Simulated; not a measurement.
# Calculated records

## Ru(0001) / 5.0 Å / 7 layers Pt(111) / 4.5 Å / Ru(0001) under bias

The cell holds 31 atoms: 24 Ru and 7 Pt. Its edges and angles: a = 2.706 Å, b = 2.706 Å, c = 84.871 Å, α = 90.0°, β = 90.0°, γ = 120.0°. It derives from Ru and Pt. Regions: left lead, 12 atoms (12 Ru); right lead, 12 atoms (12 Ru); film, 7 atoms (7 Pt). Vacuum lies along c.

```
method                                   : plane-wave DFT, PBE, PAW files; density and current solved under bias between two reservoirs (Landauer), atoms on ideal sites
program                                  : unnamed code
settings of one run                      : cutoff 420 eV, 8×8×1 k-mesh, Fermi-Dirac occupations, smearing width 0.1 eV, lead face Ru(0001), film Pt(111), film layers 7, gap left 5 Å, gap right 4.5 Å
cost                                     : 2 runs, 33 min in all on 4 threads of Arm Neoverse V1, shared host (the runs of this entry)
notes                                    : The program’s warnings: xc potential rough in thin density. On every other k-point the current without the probe differs by up to 34 % (at 0.5 V), so the mesh isn’t converged. Spin-orbit coupling is left out, which matters for Pt.
conductance at 0 V, with the probe       : 3.6e13 S/m²
current density at 0.5 V, with the probe : 2.07e13 A/m²
voltage drop at 0.5 V, with the probe    : 0.485 V
```

With the voltage probe the junction passes 2.1e13 A/m² at 0.5 V and has a conductance of 3.6e13 S/m² at 0 V. With 0.030 G0 per surface cell the junction is in the tunnelling regime.

[Logs are printed without paths, hosts, clocks, repeated set-up lines and the standing remarks that a program may print on its own settings, such as how far it seeks lower states.]

[Hosts, paths, dates, database ids (printed as entryN), source tags and the programs' standing remarks are cut or masked in the printed files.]
